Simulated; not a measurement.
# Simulated STM of Ta(100)-c(2x2)-Pb, hollow site

What would an STM show on Ta(100)-c(2x2)-Pb, hollow site at several biases?

Calculated with an electronic-structure code; plane-wave DFT, PBEsol, built-in PAW, in the first sound run; inputs show where later runs differ.

### Step 1. The structure

The cell holds 11 atoms: 10 Ta and 1 Pb. Cell: a = 4.681 Å, b = 4.681 Å, c = 25.835 Å, α = 90.0°, β = 90.0°, γ = 90.0°. Vacuum lies along c.

### Step 2. Relaxation

The structure is relaxed first, because levels and dipoles at a surface follow the positions of the outer atoms.

Input file input.yaml:

```yaml
crystal:
  lattice:
    - [4.6810468915, 0.0, 0.0]
    - [0.0, 4.6810468915, 0.0]
    - [0.0, 0.0, 25.835169068]
  atoms:
    - { symbol: Ta, position: [0.0, 0.0, 0.3290088785] }
    - { symbol: Ta, position: [0.5, 0.5, 0.3290088785] }
    - { symbol: Ta, position: [0.0, 0.5, 0.3930688424] }
    - { symbol: Ta, position: [0.5, 0.0, 0.3930688424] }
    - { symbol: Ta, position: [0.0, 0.0, 0.4571288064] }
    - { symbol: Ta, position: [0.5, 0.5, 0.4571288064] }
    - { symbol: Ta, position: [0.0, 0.5, 0.5211887704] }
    - { symbol: Ta, position: [0.5, 0.0, 0.5211887704] }
    - { symbol: Ta, position: [0.0, 0.0, 0.5852487344] }
    - { symbol: Ta, position: [0.5, 0.5, 0.5852487344] }
    - { symbol: Pb, position: [0.5, 0.0, 0.6709911215] }
kpoints:
  mp_grid: { grid: [6, 6, 1] }
hamiltonian:
  xc: pbesol
scf:
  occupations: { method: fermi_dirac, width: 0.1 }
  convergence: { dr2_threshold: 1.0e-08 }
efield:
  axis: 3
  dipole_correction: true
  ramp_position: 0.97
  ramp_width: 0.06
relax:
  f_tol: 0.015
  max_steps: 90
  constraints: [{ sites: [0, 1, 2, 3] }]
output:
  write_potential: true
  write_density: true
  volumetric_format: npy
```

Run with:

```sh
dft run input.yaml --threads 4 --pin off --max-ram 6144MiB --backend cpu --events-out ev --progress --plain --runs-dir out
```

Numbers of over 12 decimals in the logs are rounded to 6 here.

Log:

```text
Engine: dft, aarch64-unknown-linux-gnu
Pseudopotentials: kind: paw
Pseudopotential: Ta, paw, valence charge 13, recommended cutoff 420 eV (normal), Ta.paw
Pseudopotential: Pb, paw, valence charge 14, recommended cutoff 420 eV (normal), Pb.paw
Functional definition: PBEsol
  exchange = pbesol_x
  correlation = pbesol_c
Crystal: 11 atoms, lattice volume = 566.105 Å³
Basis set: ecut = 420 eV, 11039 PW (Γ), exchange–correlation on 64×64×360 points (8 copies of the dense FFT grid, shifted against one another)
Bands: 87, of which v1, the nominal top of the filled ones, is band 72 counted from 1 (71 counted from 0)
Symmetry: 8 space group operations
Space group: P4mm (ITA 99), of the structure as read, at distance tolerance 8.3e-5 Å
k-points: 10 of 36
Non-local potential: Ta, projectors of the file, l = 0: 3, l = 1: 2, l = 2: 2, l = 3: 1
Non-local potential: Pb, projectors of the file, l = 0: 2, l = 1: 2, l = 2: 2, l = 3: 2
PAW form: soft (Blöchl's): semilocal exchange-correlation on the pseudo side does not see the compensation charge
PAW frozen core: Ta, regenerated for the run's functional, and the local potential with it (the file was generated under x = pbe(κ = 0.804, μ = 0.219515), c = pbe(β = 0.066725))
PAW frozen core: Pb, regenerated for the run's functional, and the local potential with it (the file was generated under x = pbe(κ = 0.804, μ = 0.219515), c = pbe(β = 0.066725))
PAW one-centre angular grid: Ta, 590 points (default); XC on 64 Gauss nodes
PAW one-centre angular grid: Pb, 590 points (default); XC on 64 Gauss nodes
Initial density: superposition of atomic densities (neutral atoms: chi_scale 0, normalization atom), corrected by the library's trained network
Initial wavefunctions: pseudopotential atomic-orbital guess
Functional: x = pbesol(κ = 0.804, μ = 0.123457), c = pbesol(β = 0.046)
SCF iter   1: F=—  HF=-109812.632609 eV  |F-HF|=—  |Δ(HF+E_count)|=         —  Δρ=7.50e-3  dr2=6.67e0  ethr=1.77e-3  p=-0.025 e·Å  D=-8.10e-3 V/Å  ΔV_dip=0.21 eV  dr2_dipole=1.35e0  V_vac-E_F(+/−)=4.53/4.32 eV  ⟨swp⟩=10.6  Hψ=4477  notcnv=0
efield: sawtooth ramp at fractional position 0.9700 (set: `efield.ramp_position`, or a place that a band, a saddle search or an elastic batch's reference lends), width 0.0600; the density the first Hamiltonian is built on has a dipole p = -0.025 e·Å; the dipole correction subtracts the counter field D = -8.10e-3 V/Å, which shifts the + side's vacuum level by +0.21 eV against the − side's; the planar-averaged density in the ramp window peaks in size at 4.6e-5 e/Å³
preconditioner: auto → LDOS  [metal: Δε(μ)=0.029 eV  Ē_g=5.841 eV  σ=0.100 eV  W_gap=0.07  n_scr=112 (ndim 8)  ℏωp=12.5 eV  f_vac=0.534  D(μ)=10.82/eV (n_scr^D=58)  β→1.0]
SCF iter   2: F=—  HF=-109812.493897 eV  |F-HF|=—  |Δ(HF+E_count)|=   1.39e-1  Δρ=4.51e-3  dr2=1.84e0  ethr=1.77e-3  p=-0.038 e·Å  D=-1.22e-2 V/Å  ΔV_dip=0.31 eV  dr2_dipole=3.64e-1  V_vac-E_F(+/−)=4.18/3.87 eV  ⟨swp⟩=3.4  Hψ=1242  notcnv=0
SCF iter   3: F=—  HF=-109812.435351 eV  |F-HF|=—  |Δ(HF+E_count)|=   5.85e-2  Δρ=6.44e-4  dr2=2.84e-2  ethr=1.28e-3  p=-0.022 e·Å  D=-6.89e-3 V/Å  ΔV_dip=0.18 eV  dr2_dipole=7.12e-3  V_vac-E_F(+/−)=4.22/4.04 eV  ⟨swp⟩=2.1  Hψ=935  notcnv=0
SCF iter   4: F=—  HF=-109812.437167 eV  |F-HF|=—  |Δ(HF+E_count)|=   1.82e-3  Δρ=2.00e-4  dr2=1.05e-3  ethr=1.97e-5  p=-0.018 e·Å  D=-5.91e-3 V/Å  ΔV_dip=0.15 eV  dr2_dipole=7.33e-5  V_vac-E_F(+/−)=4.19/4.03 eV  ⟨swp⟩=1.9  Hψ=1014  notcnv=0
SCF iter   5: F=—  HF=-109812.437189 eV  |F-HF|=—  |Δ(HF+E_count)|=   2.20e-5  Δρ=5.93e-5  dr2=8.63e-5  ethr=7.31e-7  p=-0.017 e·Å  D=-5.31e-3 V/Å  ΔV_dip=0.14 eV  dr2_dipole=1.45e-5  V_vac-E_F(+/−)=4.18/4.04 eV  ⟨swp⟩=2.4  Hψ=1257  notcnv=0
SCF iter   6: F=—  HF=-109812.437331 eV  |F-HF|=—  |Δ(HF+E_count)|=   1.41e-4  Δρ=2.39e-5  dr2=2.54e-5  ethr=5.99e-8  p=-0.016 e·Å  D=-5.20e-3 V/Å  ΔV_dip=0.13 eV  dr2_dipole=8.32e-6  V_vac-E_F(+/−)=4.18/4.04 eV  ⟨swp⟩=2.5  Hψ=1249  notcnv=0
SCF iter   7: F=—  HF=-109812.437339 eV  |F-HF|=—  |Δ(HF+E_count)|=   7.92e-6  Δρ=5.39e-6  dr2=6.13e-7  ethr=1.76e-8  p=-0.016 e·Å  D=-5.06e-3 V/Å  ΔV_dip=0.13 eV  dr2_dipole=1.88e-8  V_vac-E_F(+/−)=4.18/4.04 eV  ⟨swp⟩=2.3  Hψ=1123  notcnv=0
SCF iter   8: F=—  HF=-109812.437615 eV  |F-HF|=—  |Δ(HF+E_count)|=   2.77e-4  Δρ=1.67e-6  dr2=5.80e-8  ethr=4.26e-10  p=-0.016 e·Å  D=-5.02e-3 V/Å  ΔV_dip=0.13 eV  dr2_dipole=3.10e-9  V_vac-E_F(+/−)=4.17/4.05 eV  ⟨swp⟩=3.1  Hψ=1630  notcnv=0
SCF iter   9: F=-109812.437615 eV  HF=-109812.437615 eV  |F-HF|=2.85e-9  |Δ(HF+E_count)|=   2.81e-8  Δρ=5.58e-7  dr2=3.40e-9  ethr=6.94e-12  p=-0.016 e·Å  D=-5.01e-3 V/Å  ΔV_dip=0.13 eV  dr2_dipole=4.57e-11  V_vac-E_F(+/−)=4.17/4.05 eV  ⟨swp⟩=11.5  Hψ=6582  notcnv=0
SCF 1 converged in 9 iterations: F = -109812.437615 eV  dr2 = 3.40e-9
  greatest PAW one-centre occupation: 1.000 electrons in one spin orbital (limit 2), on the Ta atom at site 6 (counted from 0), in its partial waves of l = 0
relax step   1: F+E_penalty+E_count = -109812.43761527 eV  Δ(F+E_penalty+E_count) = +0.000e0 eV  max|allowed force component| = 1.764e0 eV/Å  Δτ_max = 0.0000 Å  (9 SCF iters, accepted)
Initial density: handed on by an earlier stage of this run
Initial wavefunctions: those handed on with the density
iter 1 solved again at ethr=2.30e-3 eV; its pass at ethr=3.10e-3 eV (dr2=3.32e0 eV) is discarded
SCF iter   1: F=—  HF=-109812.919510 eV  |F-HF|=—  |Δ(HF+E_count)|=         —  Δρ=6.43e-3  dr2=3.36e0  ethr=2.30e-3  p=-0.016 e·Å  D=-5.01e-3 V/Å  ΔV_dip=0.13 eV  dr2_dipole=8.43e-1  V_vac-E_F(+/−)=4.23/4.10 eV  ⟨swp⟩=1.0  Hψ=3469  notcnv=0
efield: sawtooth ramp at fractional position 0.9700 (set: `efield.ramp_position`, or a place that a band, a saddle search or an elastic batch's reference lends), width 0.0600; the density the first Hamiltonian is built on has a dipole p = -0.016 e·Å; the dipole correction subtracts the counter field D = -5.01e-3 V/Å, which shifts the + side's vacuum level by +0.13 eV against the − side's; the planar-averaged density in the ramp window peaks in size at 5.2e-6 e/Å³
preconditioner: auto → LDOS  [metal: Δε(μ)=0.041 eV  Ē_g=5.841 eV  σ=0.100 eV  W_gap=0.10  n_scr=112 (ndim 8)  ℏωp=12.5 eV  f_vac=0.538  D(μ)=11.57/eV (n_scr^D=70)  β→1.0]
SCF iter   2: F=—  HF=-109812.821145 eV  |F-HF|=—  |Δ(HF+E_count)|=   9.84e-2  Δρ=2.27e-3  dr2=1.04e-1  ethr=2.30e-3  p=-0.022 e·Å  D=-7.17e-3 V/Å  ΔV_dip=0.19 eV  dr2_dipole=1.78e-3  V_vac-E_F(+/−)=4.24/4.05 eV  ⟨swp⟩=2.2  Hψ=931  notcnv=0
[...]
SCF iter   6: F=—  HF=-109813.028116 eV  |F-HF|=—  |Δ(HF+E_count)|=   2.80e-4  Δρ=7.34e-6  dr2=5.49e-7  ethr=5.23e-9  p=-0.048 e·Å  D=-1.52e-2 V/Å  ΔV_dip=0.39 eV  dr2_dipole=4.51e-8  V_vac-E_F(+/−)=4.45/4.06 eV  ⟨swp⟩=2.1  Hψ=1223  notcnv=0
SCF iter   7: F=—  HF=-109813.028116 eV  |F-HF|=—  |Δ(HF+E_count)|=   2.38e-7  Δρ=1.96e-6  dr2=3.63e-8  ethr=3.81e-10  p=-0.047 e·Å  D=-1.52e-2 V/Å  ΔV_dip=0.39 eV  dr2_dipole=5.76e-12  V_vac-E_F(+/−)=4.45/4.06 eV  ⟨swp⟩=2.3  Hψ=1292  notcnv=0
SCF iter   8: F=-109813.028116 eV  HF=-109813.028116 eV  |F-HF|=1.07e-8  |Δ(HF+E_count)|=   3.24e-8  Δρ=4.85e-7  dr2=2.25e-9  ethr=6.94e-12  p=-0.047 e·Å  D=-1.52e-2 V/Å  ΔV_dip=0.39 eV  dr2_dipole=6.27e-10  V_vac-E_F(+/−)=4.45/4.06 eV  ⟨swp⟩=11.4  Hψ=6690  notcnv=0
SCF 3 converged in 8 iterations: F = -109813.028116 eV  dr2 = 2.25e-9
relax step   3: F+E_penalty+E_count = -109813.02811582 eV  Δ(F+E_penalty+E_count) = -2.183e-1 eV  max|allowed force component| = 7.267e-1 eV/Å  Δτ_max = 0.1949 Å  (8 SCF iters, accepted)
[...]
relax step   4: F+E_penalty+E_count = -109813.13397709 eV  Δ(F+E_penalty+E_count) = -1.059e-1 eV  max|allowed force component| = 1.378e-1 eV/Å  Δτ_max = 0.1948 Å  (8 SCF iters, accepted)
[...]
relax step   5: F+E_penalty+E_count = -109813.14539270 eV  Δ(F+E_penalty+E_count) = -1.142e-2 eV  max|allowed force component| = 9.174e-2 eV/Å  Δτ_max = 0.0830 Å  (8 SCF iters, accepted)
SCF iter   1: F=—  HF=-109813.148577 eV  |F-HF|=—  |Δ(HF+E_count)|=         —  Δρ=9.11e-4  dr2=3.30e-2  ethr=1.91e-4  p=-0.063 e·Å  D=-2.03e-2 V/Å  ΔV_dip=0.52 eV  dr2_dipole=5.62e-4  V_vac-E_F(+/−)=4.55/4.03 eV  ⟨swp⟩=2.7  Hψ=1504  notcnv=0
efield: sawtooth ramp at fractional position 0.9700 (set: `efield.ramp_position`, or a place that a band, a saddle search or an elastic batch's reference lends), width 0.0600; the density the first Hamiltonian is built on has a dipole p = -0.063 e·Å; the dipole correction subtracts the counter field D = -2.03e-2 V/Å, which shifts the + side's vacuum level by +0.52 eV against the − side's; the planar-averaged density in the ramp window peaks in size at 2.2e-6 e/Å³
preconditioner: auto → LDOS  [metal: Δε(μ)=0.081 eV  Ē_g=5.914 eV  σ=0.100 eV  W_gap=0.20  n_scr=112 (ndim 8)  ℏωp=12.5 eV  f_vac=0.554  D(μ)=10.73/eV (n_scr^D=58)  β→1.0]
SCF iter   2: F=—  HF=-109813.146694 eV  |F-HF|=—  |Δ(HF+E_count)|=   1.88e-3  Δρ=2.52e-4  dr2=1.98e-3  ethr=2.29e-5  p=-0.063 e·Å  D=-2.01e-2 V/Å  ΔV_dip=0.52 eV  dr2_dipole=4.25e-4  V_vac-E_F(+/−)=4.56/4.04 eV  ⟨swp⟩=2.0  Hψ=1161  notcnv=0
SCF iter   3: F=—  HF=-109813.146650 eV  |F-HF|=—  |Δ(HF+E_count)|=   4.41e-5  Δρ=9.63e-5  dr2=3.51e-4  ethr=1.37e-6  p=-0.064 e·Å  D=-2.03e-2 V/Å  ΔV_dip=0.53 eV  dr2_dipole=1.82e-6  V_vac-E_F(+/−)=4.56/4.04 eV  ⟨swp⟩=2.0  Hψ=1169  notcnv=0
SCF iter   4: F=—  HF=-109813.146631 eV  |F-HF|=—  |Δ(HF+E_count)|=   1.84e-5  Δρ=2.47e-5  dr2=1.48e-5  ethr=2.44e-7  p=-0.063 e·Å  D=-2.02e-2 V/Å  ΔV_dip=0.52 eV  dr2_dipole=1.39e-9  V_vac-E_F(+/−)=4.56/4.04 eV  ⟨swp⟩=2.0  Hψ=1239  notcnv=0
SCF iter   5: F=—  HF=-109813.146813 eV  |F-HF|=—  |Δ(HF+E_count)|=   1.82e-4  Δρ=7.54e-6  dr2=1.32e-6  ethr=1.03e-8  p=-0.063 e·Å  D=-2.02e-2 V/Å  ΔV_dip=0.52 eV  dr2_dipole=2.19e-8  V_vac-E_F(+/−)=4.56/4.04 eV  ⟨swp⟩=2.1  Hψ=1371  notcnv=0
SCF iter   6: F=—  HF=-109813.147103 eV  |F-HF|=—  |Δ(HF+E_count)|=   2.90e-4  Δρ=2.01e-6  dr2=7.69e-8  ethr=9.17e-10  p=-0.063 e·Å  D=-2.02e-2 V/Å  ΔV_dip=0.52 eV  dr2_dipole=4.35e-9  V_vac-E_F(+/−)=4.56/4.04 eV  ⟨swp⟩=2.0  Hψ=1226  notcnv=0
SCF iter   7: F=-109813.147103 eV  HF=-109813.147103 eV  |F-HF|=5.22e-9  |Δ(HF+E_count)|=   5.91e-8  Δρ=5.36e-7  dr2=2.10e-9  ethr=6.94e-12  p=-0.063 e·Å  D=-2.02e-2 V/Å  ΔV_dip=0.52 eV  dr2_dipole=1.33e-10  V_vac-E_F(+/−)=4.56/4.04 eV  ⟨swp⟩=11.2  Hψ=6764  notcnv=0
SCF 6 converged in 7 iterations: F = -109813.147103 eV  dr2 = 2.10e-9
relax step   6: F+E_penalty+E_count = -109813.14710320 eV  Δ(F+E_penalty+E_count) = -1.710e-3 eV  max|allowed force component| = 5.722e-3 eV/Å  Δτ_max = 0.0175 Å  (7 SCF iters, accepted)
NSCF: frozen V_eff on 10 k-points
the band table was solved once a step of the walk had ended and its energy, with any forces and stress, was formed, with the checks that follow a solve (4152 applications of the Hamiltonian). They found nothing against the state; the energy, forces and stress were not computed again (output.eigenvalues in the input reference)
SCF converged after 7 iterations
Free energy (F): -109813.147103 eV
Harris-Foulkes:  -109813.147103 eV  (|F-HF|=5.22e-9)
Internal energy: -109812.784479 eV  (E = F + TS)
E sigma→0 (E₀):  -109812.965791 eV
Entropy (-TS):   -0.362624 eV (-32.966 meV/atom)
Fermi energy:    3.864981 eV
Dipole field:    D = -0.020222 V/Å  (p = -0.063264 e·Å, saw-weighted, corrected)
Work function:   Φ+ = 4.5611 eV   Φ− = 4.0386 eV
Levels:          The Fermi level and band energies are counted from a zero that moves with the ramp; work functions are not
--- Per-component energies (eV) ---
  E_band       = -3111.991446
  E_kinetic    = 3938.144169
  E_local      = -161014.467759  (includes V_loc(G=0)·N_el)
  E_nonlocal   = 526.685153
  E_hartree    = 78542.797924
  E_xc         = -2378.010061
  E_vxc        = -2156.836118  (∫ρ·V_xc dr)
  E_paw        = -92982.149884  (= ΣΔE_a)
  E_vpaw       = -1489.102296  (= ΣTr[D̂ρ^β])
  E_aug_tail   = 0.001435  (compensation charges beyond the density's cutoff)
  E_efield     = 0.000640  (sawtooth field / dipole correction)
  E_vefield    = -2.004211  (∫n·V_field dr)
  E_ewald      = 63552.015323
  E_core_change = 2.198581  (= ΣΔE_core)
  E_smearing   = -0.362624  (= −TS)
  E_closure    = 0.000000  (closes the sum)
  Σ components = -109813.147103   (vs F -109813.147103, Δ=0.00e0)
--- Forces (eV/Å), atoms counted from 1 ---
  atom   1  Ta     0.00000000     0.00000000     1.75172696
  atom   2  Ta     0.00000000     0.00000000     1.75172696
  atom   3  Ta     0.00000000     0.00000000    -1.64686011
  atom   4  Ta     0.00000000     0.00000000    -1.85937643
  atom   5  Ta     0.00000000     0.00000000    -0.00572177
  atom   6  Ta     0.00000000     0.00000000    -0.00572177
  atom   7  Ta     0.00000000     0.00000000     0.00450587
  atom   8  Ta     0.00000000     0.00000000     0.00337876
  atom   9  Ta     0.00000000     0.00000000     0.00222741
  atom  10  Ta     0.00000000     0.00000000     0.00222741
  atom  11  Pb    -0.00000000     0.00000000     0.00188971
  max |Σ_I F_I| component: 2.98e-6 eV/Å
--- Band table (eV; the first three rows and the last of 10) ---
  k-point 0: bands = [... 68 lower, 4.3357, 4.3357, 4.4674, 4.4674, 4.4761, 4.6035, 4.6035, 4.8761, ... 11 higher]
  k-point 1: bands = [... 68 lower, 3.8356, 3.9450, 3.9923, 4.1178, 4.1492, 4.3563, 4.5838, 4.7848, ... 11 higher]
  k-point 2: bands = [... 68 lower, 3.2118, 3.2823, 3.3260, 3.4828, 3.5051, 4.1167, 4.2434, 4.4033, ... 11 higher]
  k-point 9: bands = [... 68 lower, 3.4348, 3.4966, 3.5747, 3.5747, 4.2738, 4.2973, 4.2973, 4.3944, ... 11 higher]
--- Relaxed structure (6 steps of the walk, 6 accepted, 0 SCFs on fresh bases) ---
  F+E_penalty+E_count = -109813.14710320 eV   max|allowed force component| = 5.722e-3 eV/Å
  atoms:
    - { symbol: Ta, position: [0.0, 0.0, 0.329009] }
    - { symbol: Ta, position: [0.500000, 0.500000, 0.329009] }
    - { symbol: Ta, position: [0.0, 0.500000, 0.3930688424] }
    - { symbol: Ta, position: [0.500000, 0.0, 0.3930688424] }
    - { symbol: Ta, position: [0, 0.0, 0.455292] }
    - { symbol: Ta, position: [0.500000, 0.500000, 0.455292] }
    - { symbol: Ta, position: [0, 0.500000, 0.518471] }
    - { symbol: Ta, position: [0.500000, 0.0, 0.519707] }
    - { symbol: Ta, position: [0, 0.0, 0.577376] }
    - { symbol: Ta, position: [0.500000, 0.500000, 0.577376] }
    - { symbol: Pb, position: [0.500000, 0.0, 0.645827] }
```

The job ended after 83 s (4 threads of Arm Neoverse V1, shared host; peak memory 1.3 GiB; 5.2 min of CPU time).

The steps of the relaxation:

```
step  energy less that of the first step (eV)  largest force component (eV/Å)
   1                                   0.0000                          1.7645
   2                                  -0.3722                          1.4100
   3                                  -0.5905                          0.7267
   4                                  -0.6964                          0.1378
   5                                  -0.7078                          0.0917
   6                                  -0.7095                          0.0057
```

The run keeps the 8 symmetry operations that it works with, so distortions that break them were not tested.

The atoms that moved most (Å):

```
atom     dx     dy      dz  length
Pb11  0.000  0.000  -0.650   0.650
 Ta9  0.000  0.000  -0.203   0.203
Ta10  0.000  0.000  -0.203   0.203
 Ta7  0.000  0.000  -0.070   0.070
 Ta6  0.000  0.000  -0.047   0.047
 Ta5  0.000  0.000  -0.047   0.047
 Ta8  0.000  0.000  -0.038   0.038
```

Numbers from this step:

| Quantity | Value |
| --- | --- |
| energy at zero smearing | -109812.9658 eV |
| work function, upper face | 4.561 eV |
| work function, lower face | 4.039 eV |
| dipole along the normal | -0.06326 e·Å |
| step between the vacuum levels | 0.5224 eV |

The relaxation took 6 steps and lowered the energy by 0.71 eV; the largest force on the free atoms ends at 0.0057 eV/Å.

The work function of the upper face is 4.56 eV.

(Part 1 of 3 ends here.)

[Logs are printed without paths, hosts, clocks, repeated set-up lines and the standing remarks that a program may print on its own settings, such as how far it seeks lower states.]

[Hosts, paths, dates, database ids (printed as entryN), source tags and the programs' standing remarks are cut or masked in the printed files.]
